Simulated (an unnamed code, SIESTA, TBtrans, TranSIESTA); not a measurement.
# Transport through 5 layers of Al in Li(110), on the host's in-plane sites, part 2 of 4

Which level of theory is enough for the transmission of 5 layers of Al in Li(110), on the host's in-plane sites? The current runs along the third cell vector; the first and last atoms are layers of the leads.

SIESTA 5.4.2, TranSIESTA 5.4.2, TBtrans 5.4.2 and the unnamed code; PBE, numerical atomic orbitals (DZP), PseudoDojo norm-conserving files converted to PSML; other levels are named step by step (the session's first sound run).

So far. Step 2 (Bulk run of the lead): SIESTA lists orbital radii in bohr. The longest on the lead's atoms, 8.99 bohr, is 4.76 Å, so two such orbitals overlap up to 9.51 Å; the nearest atoms of layers two apart are 12.28 Å apart. The projectors of the pseudopotentials let the Hamiltonian reach a little farther than the overlap. Step 3 (Self-consistent junction, 0 V, case PBE, DZP): The open region is not held to a fixed charge; it ends 2.8e-4 electron under neutrality, which is small.

## (4) T(E) at 0 V, case PBE, DZP

This step: PBE, numerical atomic orbitals (DZP), PseudoDojo norm-conserving files converted to PSML; open system by non-equilibrium Green functions (TBtrans 5.4.2).

With the Hamiltonian fixed, the transmission follows on an energy grid along the real axis; no further self-consistency is needed.

The input, TBT.fdf:

```
TS.Voltage 0 eV
%block TBT.k
  14 0 0 0.0
  0 18 0 0.0
  0 0 1 0.0
%endblock TBT.k
%block TBT.Contour.line
  from -1.02 eV to 1.02 eV
  delta 0.04 eV
  method mid-rule
%endblock TBT.Contour.line
TBT.T.Bulk true
TBT.DOS.Gf true
TBT.T.Eig 0
TBT.Elecs.Eta 0.0001 eV
%include DEV.fdf
```

The run is started by

```sh
> OMP_NUM_THREADS=1 mpirun -n 4 tbtrans TBT.fdf > dzp.tbt0.out
```

Numbers of over 12 decimals in the logs are rounded to 6 here.

What it wrote:

```text
[set-up: chosen lines alone; mixer, timer, moment and ruler lines and repeats of a warning are left out throughout]
                           *  WELCOME TO TBtrans  *
reinit: Reading from file TBT.fdf
reinit: System Label: DEV
tbt: Number of transport k-points = 128
tbt: Electronic temperature (reference)             =  300.0000 K
tbt: No applied bias
tbt:           >> Electrodes <<
tbt: >> Left
tbt:   Chemical shift                               =    0.000000 eV
tbt:   Electronic temperature                       =  300.000000 K
tbt:   Electrode self-energy imaginary Eta          =  0.1000E-03 eV
tbt: >> Right
tbt:   Chemical shift                               =    0.000000 eV
tbt:   Electronic temperature                       =  300.000000 K
tbt:   Electrode self-energy imaginary Eta          =  0.1000E-03 eV
ts:              >> TBtrans contour <<
 Left principal cell is perfect!
 Right principal cell is perfect!
Region (10): [A]-device
  [ 5 -- 14 ]
  [ 1 -- 4 ]
  [ 5 -- 8 ]
  [ 15 -- 18 ]
  [ 11 -- 14 ]
Region (4): [TRI] device region
tbt: Estimated file size of DEV.TBT.nc: 3.644 MB
[...]
Currents (ensure entire Fermi function window):
Left -> Right, V [V] / I [A]:  0.00000     V /  0.00000     A
Left -> Right, V [V] / P [W]:  0.00000     V /  0.00000     W
```

Numbers from this step:

```yaml
transmission_at_the_fermi_level: 0.2915
open_channels_of_the_lead: 0.8606
conductance: 0.2912 G₀
conductance_per_area: 2.70e14 S/m²
thermopower: -3.271 μV/K
```

One spin. Transmission against energy, zero at the Fermi level:

energy (eV), transmission and a bar from the least value:
```
   -1.000      0.300 ############
   -0.920      0.328 #####################
   -0.880      0.334 #######################
   -0.840      0.341 ########################
   -0.800      0.331 #####################
   -0.720      0.324 ###################
   -0.640      0.306 ##############
   -0.600      0.287 ########
   -0.520      0.279 ######
   -0.440      0.278 #####
   -0.360      0.267 ##
   -0.320      0.269 ##
   -0.240      0.282 ######
   -0.160      0.273 ####
   -0.120      0.278 #####
   -0.040      0.286 ########
    0.000      0.292 #########
    0.040      0.295 ##########
    0.120      0.312 ################
    0.160      0.313 ################
    0.240      0.342 #########################
    0.320      0.358 ##############################
    0.360      0.344 ##########################
    0.440      0.323 ###################
    0.520      0.314 ################
    0.600      0.294 ##########
    0.640      0.296 ###########
    0.720      0.344 #########################
    0.800      0.314 ################
    0.880      0.300 ############
    0.920      0.281 ######
    1.000      0.261
```

At the mean Fermi level; k in fractions of b1, b2. Transmission by k, the first 40 of 128 rows:

```
      k1         k2    weight         t
 -0.4286  -3.02e-17  0.007937    0.7592
 -0.3571  -1.93e-17  0.007937    0.3258
 -0.2857  -2.60e-17  0.007937    0.3021
 -0.2143  -1.51e-17  0.007937     0.348
 -0.1429  -1.30e-17  0.007937    0.1536
-0.07143  -6.51e-18  0.007937    0.1016
       0          0  0.003968   0.08045
     0.5   2.08e-17  0.003968   0.06377
 -0.4286    0.05556  0.007937     0.408
 -0.3571    0.05556  0.007937    0.1293
 -0.2857    0.05556  0.007937    0.1394
 -0.2143    0.05556  0.007937    0.1711
 -0.1429    0.05556  0.007937    0.2044
-0.07143    0.05556  0.007937     0.135
       0    0.05556  0.007937   0.09805
 0.07143    0.05556  0.007937     0.097
  0.1429    0.05556  0.007937    0.1313
  0.2143    0.05556  0.007937    0.2028
  0.2857    0.05556  0.007937    0.1767
  0.3571    0.05556  0.007937   0.03408
  0.4286    0.05556  0.007937    0.1901
     0.5    0.05556  0.007937    0.4676
 -0.4286     0.1111  0.007937  6.44e-11
 -0.3571     0.1111  0.007937    0.3915
 -0.2857     0.1111  0.007937    0.3692
 -0.2143     0.1111  0.007937    0.3043
 -0.1429     0.1111  0.007937    0.3319
-0.07143     0.1111  0.007937    0.1858
       0     0.1111  0.007937    0.1408
 0.07143     0.1111  0.007937    0.1231
  0.1429     0.1111  0.007937    0.1374
  0.2143     0.1111  0.007937    0.1871
  0.2857     0.1111  0.007937    0.3214
  0.3571     0.1111  0.007937    0.3151
  0.4286     0.1111  0.007937    0.3698
     0.5     0.1111  0.007937    0.3256
 -0.4286     0.1667  0.007937    0.1193
 -0.3571     0.1667  0.007937   0.05174
 -0.2857     0.1667  0.007937    0.2841
 -0.2143     0.1667  0.007937    0.5121
```

Mulliken DOS an atom, one spin over height of the atomic layer and energy from the Fermi level.

Ten even steps from '_' (0.067 states/eV) to '@' (0.304 states/eV), each cell a mean:
```
==..::......::__++++
**..----------..####
**..==------==..####
**..==--==--==..####
++..--::::::--..**++
##::@@**%%**@@::%%%%
##::==========::@@##
##..==========..%%**
##..====::====..@@++
##..::::::::::..@@**
##..==------==..%%**
**..==::==::==..%%++
++__----------__##++
++__::......::__##++
++__..______..__**==
==__--..--..--__++--
--______________++--
--__....::....__==--
--..====--====..==--
--..____..____..==--
--..__________..==--
--..............==--
```
Columns: height of the atomic layer (Å) from 10.9 to 30.5 (not evenly spaced); rows upwards: energy from the Fermi level (eV) from -1 to 1.

One spin. The open channels of the lead by energy, zero at the Fermi level:

```
energy (eV)  open channels of the lead
     -1.000                      0.638
     -0.960                      0.638
     -0.880                      0.639
     -0.840                      0.662
     -0.800                      0.678
     -0.720                      0.686
     -0.680                      0.686
     -0.640                      0.686
     -0.560                      0.686
     -0.520                      0.686
     -0.440                      0.718
     -0.400                      0.726
     -0.360                      0.757
     -0.280                      0.792
     -0.240                      0.805
     -0.200                      0.813
     -0.120                      0.821
     -0.080                      0.837
     -0.040                      0.861
      0.000                      0.861
      0.040                      0.869
      0.080                      0.869
      0.120                      0.876
      0.200                      0.892
      0.240                      0.892
      0.280                      0.892
      0.360                      0.916
      0.400                      0.908
      0.440                      0.908
      0.520                      0.916
      0.560                      0.876
      0.640                      0.853
      0.680                      0.853
      0.720                      0.861
      0.800                      0.845
      0.840                      0.845
      0.880                      0.829
      0.960                      0.757
      1.000                      0.750
```

One spin; device region. Table of density of states, device by energy, zero at the Fermi level; read off at these points:

energy (eV), density of states, device (states/eV) and a bar from the least value:
```
   -1.000       1.30 #####
   -0.920       1.01 #
   -0.800       1.14 ###
   -0.720       1.42 ######
   -0.600       1.22 ####
   -0.520       0.92 
   -0.440       1.04 #
   -0.320       1.20 ####
   -0.240       1.48 #######
   -0.160       1.43 ######
   -0.040       1.36 ######
    0.000       1.99 ##############
    0.040       1.57 ########
    0.160       1.58 ########
    0.200       2.14 ###############
    0.240       1.53 ########
    0.320       1.86 ############
    0.440       1.98 #############
    0.520       3.29 ##############################
    0.600       1.46 #######
    0.720       1.81 ###########
    0.760       1.94 #############
    0.800       1.68 ##########
    0.920       1.49 #######
    1.000       1.46 #######
```

The conductance is 0.291 G0. The thermopower is negative, since T(E) rises through the Fermi level. By hand: With G0 = 2e²/h = 77.48 µS, G = 0.291 × 77.48 µS = 22.6 µS, a resistance of 44.3 kΩ a cell. Mott's formula S = −(π²k²T/3e) d ln T/dE has the factor 7.33 µV/K × eV at 300 K; T(−0.05 eV) = 0.2848 and T(+0.05 eV) = 0.2966 give a slope of 0.409 per eV and S ≈ -3.00 µV/K, against -3.27 from the full integral. Per area that is a resistance of 0.00371 Ω µm², or 2.45 fΩ m² once the contact resistance of the lead's 0.8607 channels (thermal mean) is taken off.

## (5) The same cell by plane waves

This step: PBE, plane waves with PAW; transmission by layers (unnamed code).

Plane waves have no basis tied to the atoms, so this run checks the orbital bases from outside. It uses PAW potentials and a periodic cell whose end atoms stand for the leads. Level: PBE, plane waves with PAW; transmission by layers.

The input, input.yaml:

```yaml
crystal:
  lattice:
    - [3.44, 0.0, 0.0]
    - [1.72, 2.4324473273, 0.0]
    - [0.0, 0.0, 41.472177934]
  atoms:
    - { symbol: Li, position: [0.0, 0.0, 0.029326255] }
    - { symbol: Li, position: [0.5, 0.0, 0.0879787649] }
    - { symbol: Li, position: [0.0, 0.0, 0.1466312748] }
    - { symbol: Li, position: [0.5, 0.0, 0.2052837847] }
    - { symbol: Li, position: [0.0, 0.0, 0.2639362946] }
    - { symbol: Li, position: [0.5, 0.0, 0.3225888045] }
    - { symbol: Al, position: [0.0, 0.0, 0.3756667966] }
    - { symbol: Al, position: [0.5, 0.0, 0.4231702708] }
    - { symbol: Al, position: [0.0, 0.0, 0.470673745] }
    - { symbol: Al, position: [0.5, 0.0, 0.5181772193] }
    - { symbol: Al, position: [0.0, 0.0, 0.5656806935] }
    - { symbol: Li, position: [0.5, 0.0, 0.6187586856] }
    - { symbol: Li, position: [0.0, 0.0, 0.6774111955] }
    - { symbol: Li, position: [0.5, 0.0, 0.7360637054] }
    - { symbol: Li, position: [0.0, 0.0, 0.7947162153] }
    - { symbol: Li, position: [0.5, 0.0, 0.8533687252] }
    - { symbol: Li, position: [0.0, 0.0, 0.9120212351] }
    - { symbol: Li, position: [0.5, 0.0, 0.970673745] }
kpoints:
  mp_grid: { grid: [8, 10, 1] }
hamiltonian:
  xc: pbe
scf:
  occupations: { method: fermi_dirac, width: 0.05 }
output:
  transmission: { leads: [[0, 2]], e_range: [-1.0, 1.0], de: 0.04, kmesh: [14, 18] }
  write_potential: true
  write_density: true
  volumetric_format: npy
```

The run is started by

```sh
> dft run input.yaml --threads 4 --pin off --max-ram 16384MiB --backend cpu --events-out ev --progress --plain --runs-dir out
```

What it wrote:

```text
Warning: crystal.symmetry: narrowed to the stabiliser of the k-point mesh — unitary ops 8 → 4; excluded 4 operations that carry a point of the 8×10×1 mesh (shift [0, 0, 0]) off the mesh (the run samples exactly the mesh kpoints.mp_grid names, as under crystal.symmetry.detect: false, and its converged state has the mesh's symmetry, not the crystal's; ε∞, the Born charges and the force constants of a linear response (`dielectric:` by the response, `phonons.method: dfpt`) are averaged over those of the crystal's operations that the state keeps within a tolerance, where `mesh_tensors`, `unaveraged_element` or `gamma_mean_max_change_ev_ang2` stands beside them; [rest of the remark cut]
Engine: dft, aarch64-unknown-linux-gnu
Pseudopotentials: kind: paw
Pseudopotential: Li, paw, valence charge 3, recommended cutoff 420 eV (normal), Li.paw
Pseudopotential: Al, paw, valence charge 3, recommended cutoff 420 eV (normal), Al.paw
Functional definition: PBE
  parameter kappa = 0.804
  parameter beta = 0.066725
  exchange = pbe_x(kappa = kappa, mu = beta*pi^2/3)
  correlation = pbe_c(beta = beta)
Crystal: 18 atoms, lattice volume = 347.023 Å³
Basis set: ecut = 420 eV, 6687 PW (Γ)
Bands: 45, of which v1, the nominal top of the filled ones, is band 27 counted from 1 (26 counted from 0)
Symmetry: 4 space group operations
k-points: 42 of 80
Non-local potential: Li, projectors of the file, l = 0: 3, l = 1: 2, l = 2: 1
Non-local potential: Al, projectors of the file, l = 0: 2, l = 1: 2, l = 2: 1
PAW form: soft (Blöchl's): semilocal exchange-correlation on the pseudo side does not see the compensation charge
PAW one-centre angular grid: Li, 110 points (default); XC on 64 Gauss nodes
PAW one-centre angular grid: Al, 110 points (default); XC on 64 Gauss nodes
Initial density: superposition of atomic densities (neutral atoms: chi_scale 0, normalization atom), corrected by the library's trained network
Initial wavefunctions: pseudopotential atomic-orbital guess
Functional: x = pbe(κ = 0.804, μ = 0.219515), c = pbe(β = 0.066725)
SCF iter   1: F=—  HF=-5347.979466 eV  |F-HF|=—  |Δ(HF+E_count)|=         —  Δρ=2.21e-3  dr2=1.36e0  ethr=1.77e-3  ⟨swp⟩=9.8  Hψ=11529  notcnv=0  defer=87
preconditioner: auto → Kerker (q_TF=auto, 2.001 Å⁻¹)  [metal: Δε(μ)=0.012 eV  Ē_g=5.567 eV  σ=0.050 eV  W_gap=0.06  n_scr=26 (ndim 8)  ℏωp=10.5 eV  f_vac=0.000  D(μ)=8.63/eV (n_scr^D=28)]
SCF iter   2: F=—  HF=-5347.956125 eV  |F-HF|=—  |Δ(HF+E_count)|=   2.33e-2  Δρ=1.03e-3  dr2=2.35e-1  ethr=1.77e-3  ⟨swp⟩=1.1  Hψ=2232  notcnv=0  defer=88
SCF iter   3: F=—  HF=-5347.950036 eV  |F-HF|=—  |Δ(HF+E_count)|=   6.09e-3  Δρ=1.97e-4  dr2=4.31e-3  ethr=4.36e-4  ⟨swp⟩=1.2  Hψ=1647  notcnv=0  defer=149
SCF iter   4: F=—  HF=-5347.949973 eV  |F-HF|=—  |Δ(HF+E_count)|=   6.28e-5  Δρ=5.88e-5  dr2=5.03e-4  ethr=7.99e-6  ⟨swp⟩=1.1  Hψ=1642  notcnv=0  defer=177
SCF iter   5: F=—  HF=-5347.949965 eV  |F-HF|=—  |Δ(HF+E_count)|=   8.14e-6  Δρ=1.79e-5  dr2=2.10e-5  ethr=9.32e-7  ⟨swp⟩=1.2  Hψ=1650  notcnv=0  defer=177
SCF iter   6: F=—  HF=-5347.949971 eV  |F-HF|=—  |Δ(HF+E_count)|=   6.63e-6  Δρ=3.57e-6  dr2=3.52e-7  ethr=3.88e-8  ⟨swp⟩=1.6  Hψ=1787  notcnv=0  defer=187
SCF iter   7: F=-5347.949971 eV  HF=-5347.949971 eV  |F-HF|=1.75e-9  |Δ(HF+E_count)|=   3.32e-8  Δρ=7.72e-7  dr2=4.92e-9  ethr=1.85e-10  ⟨swp⟩=12.5  Hψ=8646  notcnv=0
SCF 1 converged in 7 iterations: F = -5347.949971 eV  dr2 = 4.92e-9
  greatest PAW one-centre occupation: 1.000 electrons in one spin orbital (limit 2), on the Li atom at site 15 (counted from 0), in its partial waves of l = 0
transmission: 670 of 6656 steps passed
transmission: 1338 of 6656 steps passed
[...]
transmission: 6656 of 6656 steps passed
SCF converged after 7 iterations
Free energy (F): -5347.949971 eV
Harris-Foulkes:  -5347.949971 eV  (|F-HF|=1.75e-9)
Internal energy: -5347.880882 eV  (E = F + TS)
E sigma→0 (E₀):  -5347.915427 eV
Entropy (-TS):   -0.069089 eV (-3.838 meV/atom)
Fermi energy:    2.642020 eV
--- Per-component energies (eV) ---
  E_band       = -1148.773520
  E_kinetic    = 387.448678
  E_local      = -2006.051970  (includes V_loc(G=0)·N_el)
  E_nonlocal   = -378.654760
  E_hartree    = 671.799568
  E_xc         = -328.758849
  E_vxc        = -312.116208  (∫ρ·V_xc dr)
  E_paw        = -2610.165346  (= ΣΔE_a)
  E_vpaw       = -182.998506  (= ΣTr[D̂ρ^β])
  E_aug_tail   = 0.000081  (compensation charges beyond the density's cutoff)
  E_ewald      = -1083.498285
  E_smearing   = -0.069089  (= −TS)
  E_closure    = 0.000000  (closes the sum)
  Σ components = -5347.949971   (vs F -5347.949971, Δ=0.00e0)
--- Band table (eV; the first three rows and the last of 42) ---
  k-point 0: bands = [... 23 lower, -0.1823, 0.3047, 0.4899, 1.0498, 1.3336, 1.9359, 2.2631, 2.7278, ... 14 higher]
  k-point 1: bands = [... 23 lower, 0.0138, 0.5079, 0.6914, 1.2585, 1.5427, 2.1561, 2.4864, 2.9695, ... 14 higher]
  k-point 2: bands = [... 23 lower, 0.6027, 1.1177, 1.2957, 1.8837, 2.1681, 2.8129, 3.1493, 3.6900, ... 14 higher]
  k-point 41: bands = [... 23 lower, 2.6122, 2.6467, 2.6558, 2.6936, 2.7283, 2.7683, 2.7883, 2.8091, ... 14 higher]
--- Transmission ---
  basis      : 69 plane waves across, 52 finite elements along
  points     : 128, standing for a mesh of 14 x 18
  energies   : 51 from -1.000000 to 1.000000 eV about the Fermi level, 0.040000 eV apart; the leads are filled to 0.000000 eV, and channels, transmission and decay are at 0.000000 eV
  crystal 0  : Li2, at the sites [0, 2], period 4.8649 Å, over 31.62 Å; its Hamiltonian steps by up to 4.1 meV
    offset         : up to 0.0000 Å between an atom of the period and one for which it stands
    channels       : 8.611111e-1 a spin
    conductance    : none, the energies end too early or step too widely for 300 K: set another output.transmission.e_range or a lower de, or, where they end at an eighth of basis.ecutwfc, a higher one
    slowest decay  : 0.0717 /Å at (-0.4286, 0.4444)
  junction   : crystal 0 to crystal 0, -0.70 to 35.91 Å
    transmission   : 3.112332e-1 a spin
    conductance    : none, the energies end too early or step too widely for 300 K: set another output.transmission.e_range or a lower de, or, where they end at an eighth of basis.ecutwfc, a higher one
```

It took 2.5 min on 4 threads; peak memory 1 GiB.

Numbers from this step:

* free energy: -5347.9500 eV
* transmission at the Fermi level: 0.3112

One spin. Table of transmission by energy, zero at the Fermi level:

```
energy (eV)  transmission
     -1.000         0.313
     -0.920         0.332
     -0.800         0.345
     -0.720         0.326
     -0.600         0.300
     -0.520         0.290
     -0.440         0.287
     -0.360         0.296
     -0.320         0.281
     -0.240         0.283
     -0.160         0.281
     -0.040         0.287
      0.000         0.311
      0.040         0.307
      0.160         0.334
      0.240         0.359
      0.320         0.381
      0.440         0.321
      0.520         0.306
      0.600         0.301
      0.720         0.349
      0.800         0.324
      0.920         0.290
      1.000         0.264
```

One spin. Table of open channels of the lead by energy, zero at the Fermi level:

```
energy (eV)  open channels of the lead
     -1.000                      0.615
     -0.920                      0.639
     -0.880                      0.639
     -0.800                      0.663
     -0.720                      0.687
     -0.640                      0.687
     -0.600                      0.687
     -0.520                      0.687
     -0.440                      0.718
     -0.360                      0.766
     -0.320                      0.766
     -0.240                      0.806
     -0.160                      0.821
     -0.120                      0.821
     -0.040                      0.861
      0.000                      0.861
      0.040                      0.869
      0.120                      0.877
      0.160                      0.893
      0.240                      0.877
      0.320                      0.885
      0.360                      0.885
      0.440                      0.869
      0.520                      0.877
      0.600                      0.845
      0.640                      0.829
      0.720                      0.845
      0.800                      0.845
      0.880                      0.813
      0.920                      0.782
      1.000                       0.75
```

The transmission at the Fermi level is 0.311.

The transmission at the Fermi level comes to 0.311.

[end of part 2 of 4]

[Logs are printed without paths, hosts, clocks, repeated set-up lines and the standing remarks that a program may print on its own settings, such as how far it seeks lower states.]

[Hosts, paths, dates, database ids (printed as entryN), source tags and the programs' standing remarks are cut or masked in the printed files.]

[The hand estimate by Mott's formula is printed only where it lies within 25 % of the full integral.]
